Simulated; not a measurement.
# What other settings do to the phonons of Nb(110) slab, 5 layers

Which inputs matter for the phonons of Nb(110) slab, 5 layers, and which break the run?

Calculated with an electronic-structure code; DFT PBEsol, scalar-relativistic, plane waves, PAW.

## (1) Set-up

The cell holds 5 atoms: 5 Nb. Cell: a = 2.730 Å, b = 2.730 Å, c = 42.468 Å, α = 90.0°, β = 90.0°, γ = 72.7°. Vacuum lies along c.

As a file:

```cif
data_structure
_symmetry_space_group_name_H-M 'P 1'
_symmetry_Int_Tables_number 1
_cell_length_a 2.7299
_cell_length_b 2.7299
_cell_length_c 42.4676
_cell_angle_alpha 90.000
_cell_angle_beta 90.000
_cell_angle_gamma 72.711
_cell_volume 302.17
loop_
_atom_site_label
_atom_site_type_symbol
_atom_site_fract_x
_atom_site_fract_y
_atom_site_fract_z
_atom_site_occupancy
Nb1 Nb 0.00000 0.00000 0.15094 1
Nb2 Nb 0.50000 0.50000 0.20608 1
Nb3 Nb 0.00000 0.00000 0.26295 1
Nb4 Nb 0.50000 0.50000 0.31982 1
Nb5 Nb 0.00000 0.00000 0.37497 1
```

## (2) Linear response at the zone centre

The cell comes from relaxations at this level that are not shown. The zone centre comes first: it holds the modes that light can see, as far as symmetry allows. No field response is asked, since the mesh shows no gap.

input.yaml reads:

```yaml
crystal:
  lattice:
    - [1.6182366472, 2.198510974, 0.0]
    - [-1.6182366472, 2.198510974, 0.0]
    - [0.0, 0.0, 42.4675810856]
  atoms:
    - { symbol: Nb, position: [0.0, 0.0, 0.1509355756] }
    - { symbol: Nb, position: [0.5, 0.5, 0.2060844006] }
    - { symbol: Nb, position: [0.0, 0.0, 0.2629512846] }
    - { symbol: Nb, position: [0.5, 0.5, 0.3198181686] }
    - { symbol: Nb, position: [0.0, 0.0, 0.3749669936] }
  periodic: [true, true, false]
kpoints:
  mp_grid: { grid: [12, 12, 1] }
hamiltonian:
  xc: pbesol
scf:
  occupations: { method: methfessel_paxton, width: 0.15 }
output:
  eigenvalues: true
phonons:
  method: dfpt
```

The run is started by

```console
dft run input.yaml --threads 8 --pin off --max-ram 14336MiB --backend cpu --events-out ev --progress --plain --runs-dir out
```

Numbers of over 12 decimals in the logs are rounded to 6 here.

The program printed:

```text
Warning: crystal.symmetry: narrowed to the stabiliser of the run's FFT grids — unitary ops 8 → 4. A phonons.method: dfpt run fills in the rows of the dynamical matrix that it does not solve by its symmetry operations, which is exact only for operations that map its FFT grids onto themselves: filled in by any other, the frequencies could depend on the order in which like atoms are typed, or, by more than the grids' own error, on where the crystal sits among the grids' points. Excluded: 4 operations. The run can therefore solve more perturbations, solve them on more k-points, or both, and cost more. [rest of the remark cut]
Engine: dft, aarch64-unknown-linux-gnu
Pseudopotentials: kind: paw
Pseudopotential: Nb, paw, valence charge 13, recommended cutoff 420 eV (normal), Nb.paw
Functional definition: PBEsol
  exchange = pbesol_x
  correlation = pbesol_c
Crystal: 5 atoms, lattice volume = 302.175 Å³
Basis set: ecut = 420 eV, 5991 PW (Γ), exchange–correlation on 40×40×576 points (8 copies of the dense FFT grid, shifted against one another)
Bands: 39, of which v1, the nominal top of the filled ones, is band 33 counted from 1 (32 counted from 0)
Symmetry: 8 space group operations
k-points: 43 of 144 (irreducible under 4 space group operations)
Non-local potential: Nb, projectors of the file, l = 0: 3, l = 1: 2, l = 2: 2, l = 3: 1
PAW form: soft (Blöchl's): semilocal exchange-correlation on the pseudo side does not see the compensation charge
PAW frozen core: Nb, regenerated for the run's functional, and the local potential with it (the file was generated under x = pbe(κ = 0.804, μ = 0.219515), c = pbe(β = 0.066725))
PAW one-centre angular grid: Nb, 590 points (default); XC on 64 Gauss nodes
Initial density: superposition of atomic densities (neutral atoms: chi_scale 0, normalization atom), corrected by the library's trained network
Initial wavefunctions: pseudopotential atomic-orbital guess
Functional: x = pbesol(κ = 0.804, μ = 0.123457), c = pbesol(β = 0.046)
SCF iter   1: F=—  HF=-22475.339518 eV  |F-HF|=—  |Δ(HF+E_count)|=         —  Δρ=8.73e-3  dr2=5.66e0  ethr=1.77e-3  ⟨swp⟩=11.9  Hψ=11217  notcnv=0  defer=1
preconditioner: auto → LDOS  [metal: Δε(μ)=0.012 eV  Ē_g=3.541 eV  σ=0.150 eV  W_gap=0.07  n_scr=28 (ndim 8)  ℏωp=10.7 eV  f_vac=0.669  D(μ)=6.56/eV (n_scr^D=26)  β→1.0]
SCF iter   2: F=—  HF=-22475.203084 eV  |F-HF|=—  |Δ(HF+E_count)|=   1.36e-1  S|Δr|=    0.00e0  Δρ=2.24e-3  dr2=1.26e-1  ethr=1.77e-3  ⟨swp⟩=2.2  Hψ=2152  notcnv=0  defer=27
SCF iter   3: F=—  HF=-22475.203688 eV  |F-HF|=—  |Δ(HF+E_count)|=   6.05e-4  S|Δr|=    0.00e0  Δρ=5.83e-4  dr2=7.84e-3  ethr=1.94e-4  ⟨swp⟩=2.2  Hψ=2072  notcnv=0  defer=27
SCF iter   4: F=—  HF=-22475.204157 eV  |F-HF|=—  |Δ(HF+E_count)|=   4.68e-4  S|Δr|=    0.00e0  Δρ=1.85e-4  dr2=6.04e-4  ethr=1.21e-5  ⟨swp⟩=3.3  Hψ=3161  notcnv=0  defer=27
SCF iter   5: F=—  HF=-22475.204165 eV  |F-HF|=—  |Δ(HF+E_count)|=   8.47e-6  S|Δr|=    0.00e0  Δρ=9.13e-5  dr2=9.12e-5  ethr=9.29e-7  ⟨swp⟩=4.3  Hψ=4069  notcnv=0  defer=27
SCF iter   6: F=—  HF=-22475.204156 eV  |F-HF|=—  |Δ(HF+E_count)|=   9.76e-6  S|Δr|=    0.00e0  Δρ=2.13e-5  dr2=3.18e-6  ethr=1.40e-7  ⟨swp⟩=3.7  Hψ=3633  notcnv=0  defer=27
SCF iter   7: F=—  HF=-22475.204444 eV  |F-HF|=—  |Δ(HF+E_count)|=   2.89e-4  S|Δr|=    0.00e0  Δρ=8.16e-6  dr2=2.56e-7  ethr=4.89e-9  ⟨swp⟩=3.7  Hψ=4084  notcnv=0  defer=20
SCF iter   8: F=—  HF=-22475.204444 eV  |F-HF|=—  |Δ(HF+E_count)|=   7.84e-8  S|Δr|=    0.00e0  Δρ=1.62e-6  dr2=8.51e-9  ethr=3.95e-10  ⟨swp⟩=4.0  Hψ=4173  notcnv=0  defer=20
SCF iter   9: F=—  HF=-22475.204444 eV  |F-HF|=—  |Δ(HF+E_count)|=   2.11e-8  S|Δr|=    0.00e0  Δρ=4.90e-7  dr2=9.81e-10  ethr=1.31e-11  ⟨swp⟩=3.7  Hψ=3799  notcnv=0  defer=20
SCF iter  10: F=—  HF=-22475.204444 eV  |F-HF|=—  |Δ(HF+E_count)|=   4.15e-9  S|Δr|=    0.00e0  Δρ=1.12e-7  dr2=6.74e-11  ethr=1.51e-12  ⟨swp⟩=3.8  Hψ=3700  notcnv=0  defer=20
SCF iter  11: F=-22475.204444 eV  HF=-22475.204444 eV  |F-HF|=2.58e-10  |Δ(HF+E_count)|=  5.17e-10  S|Δr|=    0.00e0  Δρ=3.00e-8  dr2=5.61e-12  ethr=1.00e-12  ⟨swp⟩=21.6  Hψ=14040  notcnv=0
SCF 1 converged in 11 iterations: F = -22475.204444 eV  dr2 = 5.61e-12
  greatest PAW one-centre occupation: 0.998 electrons in one spin orbital (limit 2), on the Nb atom at site 3 (counted from 0), in its partial waves of l = 0
DFPT response loops at Γ: preconditioner auto → none (partly filled bands, converged f_vac=0.668); β = 0.50; Broyden in place of MSR1
SCF converged after 11 iterations
Stability not checked: this state was not tested for a lower state beside it, because cold or Methfessel-Paxton smearing, or corrected tetrahedra, fill the levels in a way that the test cannot read (fill_not_monotonic; see scf.lower_state_search)
Free energy (F): -22475.204444 eV
Harris-Foulkes:  -22475.204444 eV  (|F-HF|=2.58e-10)
Internal energy: -22475.203262 eV  (E = F + TS)
E sigma→0 (E₀):  -22475.204149 eV
Entropy (-TS):   -0.001182 eV (-0.236 meV/atom)
Fermi energy:    -4.685175 eV
--- Per-component energies (eV) ---
  E_band       = -1798.361837
  E_kinetic    = 1981.172148
  E_local      = -362802.629452  (includes V_loc(G=0)·N_el)
  E_nonlocal   = 612.396827
  E_hartree    = 180010.207272
  E_xc         = -872.726187
  E_vxc        = -1063.002146  (∫ρ·V_xc dr)
  E_paw        = -15090.423381  (= ΣΔE_a)
  E_vpaw       = -546.714508  (= ΣTr[D̂ρ^β])
  E_aug_tail   = 0.000032  (compensation charges beyond the density's cutoff)
  E_ewald      = 173685.855934
  E_core_change = 0.943545  (= ΣΔE_core)
  E_smearing   = -0.001182  (= −TS)
  E_closure    = 0.000000  (closes the sum)
  Σ components = -22475.204444   (vs F -22475.204444, Δ=0.00e0)
--- Band table (eV; the first three rows and the last of 43) ---
  k-point 0: bands = [... 29 lower, -5.4385, -5.2049, -5.1691, -4.9330, -4.7793, -3.9728, -3.4730, -3.1850, ... 2 higher]
  k-point 1: bands = [... 29 lower, -5.4964, -5.2032, -5.1227, -5.0719, -4.6555, -4.2505, -3.5944, -3.5222, ... 2 higher]
  k-point 2: bands = [... 29 lower, -5.5473, -5.4867, -5.2119, -4.9562, -4.8356, -4.4208, -4.0429, -3.5526, ... 2 higher]
  k-point 42: bands = [... 29 lower, -5.3722, -4.7419, -3.9106, -2.7758, -2.7388, -2.6756, -2.0618, -2.0028, ... 2 higher]
--- Phonons (Γ-DFPT): 15 representative perturbations + reference, on 43 of 144 k-points (Σ response iterations 75) ---
  ASR residual: 1.418e-4 → 0.000e0 eV/Å²; symmetrization residual: 3.042e-5 eV/Å²
  The last average, over the group as it would stand without the narrowing to the FFT grids, took up to 3.342e-5 eV/Å² of the zone centre's force constants
  ASR residual per site (eV/Å²): 6.08e-5 1.42e-4 3.83e-5 7.48e-5 6.68e-5
  Γ frequencies (cm⁻¹): 0.00 0.00 0.00 30.44 43.41 60.29 70.33 89.12 120.24 125.94 131.22 140.59 157.51 181.22 210.95
  non-analytic LO–TO correction: not included (Born effective charges unavailable; polar crystals: no LO–TO splitting at Γ)
```

Elapsed: 2.1 min, on 8 threads of Arm Neoverse V2, shared host; peak memory 2.1 GiB; 16 min of CPU time.

Numbers from this step:

```yaml
gap_on_the_k_mesh: 0 eV
sum_rule_residual_before_enforcement: 1.42e-4 eV/Å²
point_group: mmm
area_per_atom: 1.423 Å²
highest_optical_mode_at_the_zone_centre_no_lo_to_term: 210.9 cm⁻¹
lowest_optical_zone_centre_mode: 30.44 cm⁻¹
```

Patterns of degenerate modes are one choice out of their space. Modes at Γ:

```csv
mode,frequency (cm⁻¹),symmetry
1,0.0,acoustic
2,0.0,acoustic
3,0.0,acoustic
4,30.4,B2g
5,43.4,B3g
6,60.3,B3u
7,70.3,Ag
8,89.1,B2u
9,120.2,B2g
10,125.9,B3g
11,131.2,B1u
12,140.6,B2u
13,157.5,B3u
14,181.2,Ag
15,210.9,B1u
```

Displacements in mode 4 (30.4 cm⁻¹), the largest set to 1:
```
Nb1  1.00  0.00  0.00
Nb2  0.59  0.00  0.00
Nb3  0.00  0.00  0.00
Nb4 -0.59  0.00  0.00
Nb5 -1.00  0.00  0.00
```

Displacements in mode 13 (157.5 cm⁻¹), the largest set to 1:
```
Nb1  0.37  0.00  0.00
Nb2 -0.87  0.00  0.00
Nb3  1.00  0.00  0.00
Nb4 -0.87  0.00  0.00
Nb5  0.37  0.00  0.00
```

Before it was imposed, the acoustic sum rule was missed by 1.4e-4 eV/Å². Small misses are needed for a sound result but don't prove that mesh and cutoff are converged. The lowest optical mode is real, 30.4 cm⁻¹.

## (3) Response at finite wavevector

Stability and thermal properties need the whole zone. Linear response on a 2×2×1 q mesh gives force constants as far as a supercell of that size would.

input.yaml: that of step 2 with these lines changed.

```diff
@@ -22 +22,6 @@
   method: dfpt
+  qmesh: [2, 2, 1]
+  temperatures: { t_max: 1000, t_step: 50 }
+  qpath:
+    path: [[0.0, 0.0, 0.0], [0.5, 0.5, 0.0], [0.61455381, 0.38544619, 0.0]]
+    npoints: 10
```

The program printed:

```text
[...]
Crystal: 5 atoms, lattice volume = 302.175 Å³
Basis set: ecut = 420 eV, 5991 PW (Γ), exchange–correlation on 40×40×576 points (8 copies of the dense FFT grid, shifted against one another)
Bands: 39, of which v1, the nominal top of the filled ones, is band 33 counted from 1 (32 counted from 0)
Symmetry: 8 space group operations
k-points: 43 of 144 (irreducible under 4 space group operations)
[...]
SCF iter   1: F=—  HF=-22475.339518 eV  |F-HF|=—  |Δ(HF+E_count)|=         —  Δρ=8.73e-3  dr2=5.66e0  ethr=1.77e-3  ⟨swp⟩=11.9  Hψ=11217  notcnv=0  defer=1
[...]
SCF iter  11: F=-22475.204444 eV  HF=-22475.204444 eV  |F-HF|=2.58e-10  |Δ(HF+E_count)|=  5.17e-10  S|Δr|=    0.00e0  Δρ=3.00e-8  dr2=5.61e-12  ethr=1.00e-12  ⟨swp⟩=21.6  Hψ=14040  notcnv=0
SCF 1 converged in 11 iterations: F = -22475.204444 eV  dr2 = 5.61e-12
[...]
phonons: the bands overlap, so this run is a metal and interpolates without the dipole-dipole term. If the crystal is really an insulator or semiconductor, its LO-TO splitting is missing
NSCF: frozen V_eff on 43 k-points
WARN: eigensolver did not converge (k=1): 1 band(s) unlocked after 3 eigensolves, warm-restarted (20 sweeps on the last) at ethr=1.36e-12 eV (storage-precision floor; scheduled 1.00e-12 eV) (lowest unlocked band 38, counted from 0; max residual 1.06e-3 eV among the unlocked bands, 1.06e-3 eV over every band; other slots of this pass that fall short are told together in one closing line; warning suppressed until the next SCF loop or pass starts)
WARN: eigensolver did not converge in 3 slots of this pass, the one above among them; of largest residual over every band (k=1): 1 band(s) unlocked (lowest unlocked band 38, counted from 0; max residual 1.06e-3 eV among the unlocked bands, 1.06e-3 eV over every band); of lowest unlocked band (k=1): band 38
[...]
DFPT response loops at q = (0, 0, 0) (fractional): preconditioner auto → none (partly filled bands, converged f_vac=0.668); β = 0.50; Broyden in place of MSR1
[...]
SCF converged after 11 iterations
[...]
Free energy (F): -22475.204444 eV
[...]
Internal energy: -22475.203262 eV  (E = F + TS)
E sigma→0 (E₀):  -22475.204149 eV
Entropy (-TS):   -0.001182 eV (-0.236 meV/atom)
Fermi energy:    -4.685175 eV
[...]
--- Band table (eV; the first three rows and the last of 43) ---
  k-point 0: bands = [... 29 lower, -5.4385, -5.2049, -5.1691, -4.9330, -4.7793, -3.9728, -3.4730, -3.1850, ... 2 higher]
  k-point 1: bands = [... 29 lower, -5.4964, -5.2032, -5.1227, -5.0719, -4.6555, -4.2505, -3.5944, -3.5222, ... 2 higher]
  k-point 2: bands = [... 29 lower, -5.5473, -5.4867, -5.2119, -4.9562, -4.8356, -4.4208, -4.0429, -3.5526, ... 2 higher]
  k-point 42: bands = [... 29 lower, -5.3722, -4.7419, -3.9106, -2.7758, -2.7388, -2.6756, -2.0618, -2.0028, ... 2 higher]
--- Phonons (Γ-DFPT): 15 representative perturbations + reference (Σ response iterations 75) ---
  ASR residual: 1.447e-4 → 0.000e0 eV/Å²; symmetrization residual: 3.059e-5 eV/Å²
[...]
ASR residual per site (eV/Å²): 5.89e-5 1.45e-4 5.33e-5 7.52e-5 6.64e-5
[...]
--- Phonons (arbitrary-q DFPT): 3 irreducible q on the 2×2×1 mesh ---
  q = [0.0000, 0.0000, 0.0000] (star 1, of the zone-centre solve; hermiticity 7.31e-6, symmetrization 3.87e-14, taken by the last average 4.14e-6): -0.00 0.00 0.00 30.44 43.41 60.29 70.33 89.12 120.24 125.94 131.22 140.59 157.51 181.22 210.95
  q = [0.0000, -0.5000, 0.0000] (star 2, 15 solved perturbations on 74 of 144 k-point pairs; hermiticity 3.30e-6, symmetrization 7.70e-9, taken by the last average 2.27e-6): 121.30 136.59 136.87 141.06 141.18 153.30 160.36 162.83 166.89 172.91 191.25 192.88 225.33 249.66 249.75
[...]
sum rule: each row above includes the acoustic sum rule's correction from the zone centre's row sums; it moved no ω² by more than (0.65 cm⁻¹)²
  mesh force constants: q→R imaginary residual 3.25e-18; ASR residual 1.447e-4 → 0.000e0 eV/Å²; symmetrization residual 8.882e-16 eV/Å²
  interpolated dispersion: 21 rows × 15 modes
  density of states and harmonic sums: on the 24×24×1 q-mesh, interpolated from the force constants of a 2×2×1 supercell (no non-analytic term)
  largest difference from the sums on the solved wave vectors: F 9.19e-2 eV, S 1.56e-4 and C_V 6.42e-5 eV/K
  zero-point energy: 0.153790 eV/cell   skipped modes (ω ≤ 0): 3   left out of the sums: 3.47e-4 of the cell's modes: C_V's classical limit lies that fraction below 3 k_B per atom; for a crystal, a wire or a layer, F and S can be off by more, and a phonons.interpolated_qmesh denser along its periods is the remedy for the sampling
```

Elapsed: 8.2 min, on 8 threads; peak memory 2.7 GiB; 63 min of CPU time.

Numbers from this step:

* sum-rule residual before enforcement: 1.45e-4 eV/Å²
* lowest frequency on the path: 0 cm⁻¹
* highest frequency on the path or at a solved wavevector: 253.8 cm⁻¹
* mean frequency: 165.4 cm⁻¹
* lowest mode on the q mesh (acoustic modes at Γ apart): 30.44 cm⁻¹

Frequencies (cm⁻¹) solved at each irreducible wavevector; negative means imaginary. Frequencies by wavevector, by row:

```csv
q in reciprocal lattice units,star,mode 1,mode 2,mode 3,mode 4,mode 13,mode 14,mode 15
0 0 0,1,0,0,0,30.4,157.5,181.2,210.9
0 -0.5 0,2,121.3,136.6,136.9,141.1,225.3,249.7,249.8
-0.5 -0.5 0,1,143.4,149.6,154.9,162.4,248.6,250.6,253.8
```

Symmetry leaves 3 wavevectors to solve. The lowest mode among them, the acoustic zeros apart, lies at Γ and is real, 30.4 cm⁻¹.

## (4) Test: finite displacements in the unit cell alone

The change under test: finite displacements in the unit cell alone. Against the base run the input also has a cap on SCF iterations.

input.yaml, the sections that differ from step 3:

```yaml
scf:
  occupations: { method: methfessel_paxton, width: 0.15 }
  max_iter: 80
phonons:
  method: fd
# crystal, kpoints, hamiltonian, output: as in step 3
```

The program printed:

```text
Error: invalid value for `phonons.supercell`: required by the finite-displacement method on a deck with neither qmesh nor qpoints — the diagonal repeat sets the real-space truncation of the force constants; set supercell: [n1, n2, n3], or qmesh: [n1, n2, n3] to solve the wavevectors of that mesh each in its own smallest supercell, or method: dfpt for the supercell-free response
```

Elapsed: 0.02 s, on 8 threads; peak memory 0.041 GiB.

The program refused the input before any cycle.

The program's message: “Error: invalid value for `phonons.supercell`: required by the finite-displacement method on a deck with neither qmesh nor qpoints — the diagonal repeat sets the real-space truncation of the force cons …”

The fault put into the input: finite displacements without a supercell.

[end of part 1 of 2]

[Logs are printed without paths, hosts, clocks, repeated set-up lines and the standing remarks that a program may print on its own settings, such as how far it seeks lower states.]

[Hosts, paths, dates, database ids (printed as entryN), source tags and the programs' standing remarks are cut or masked in the printed files.]
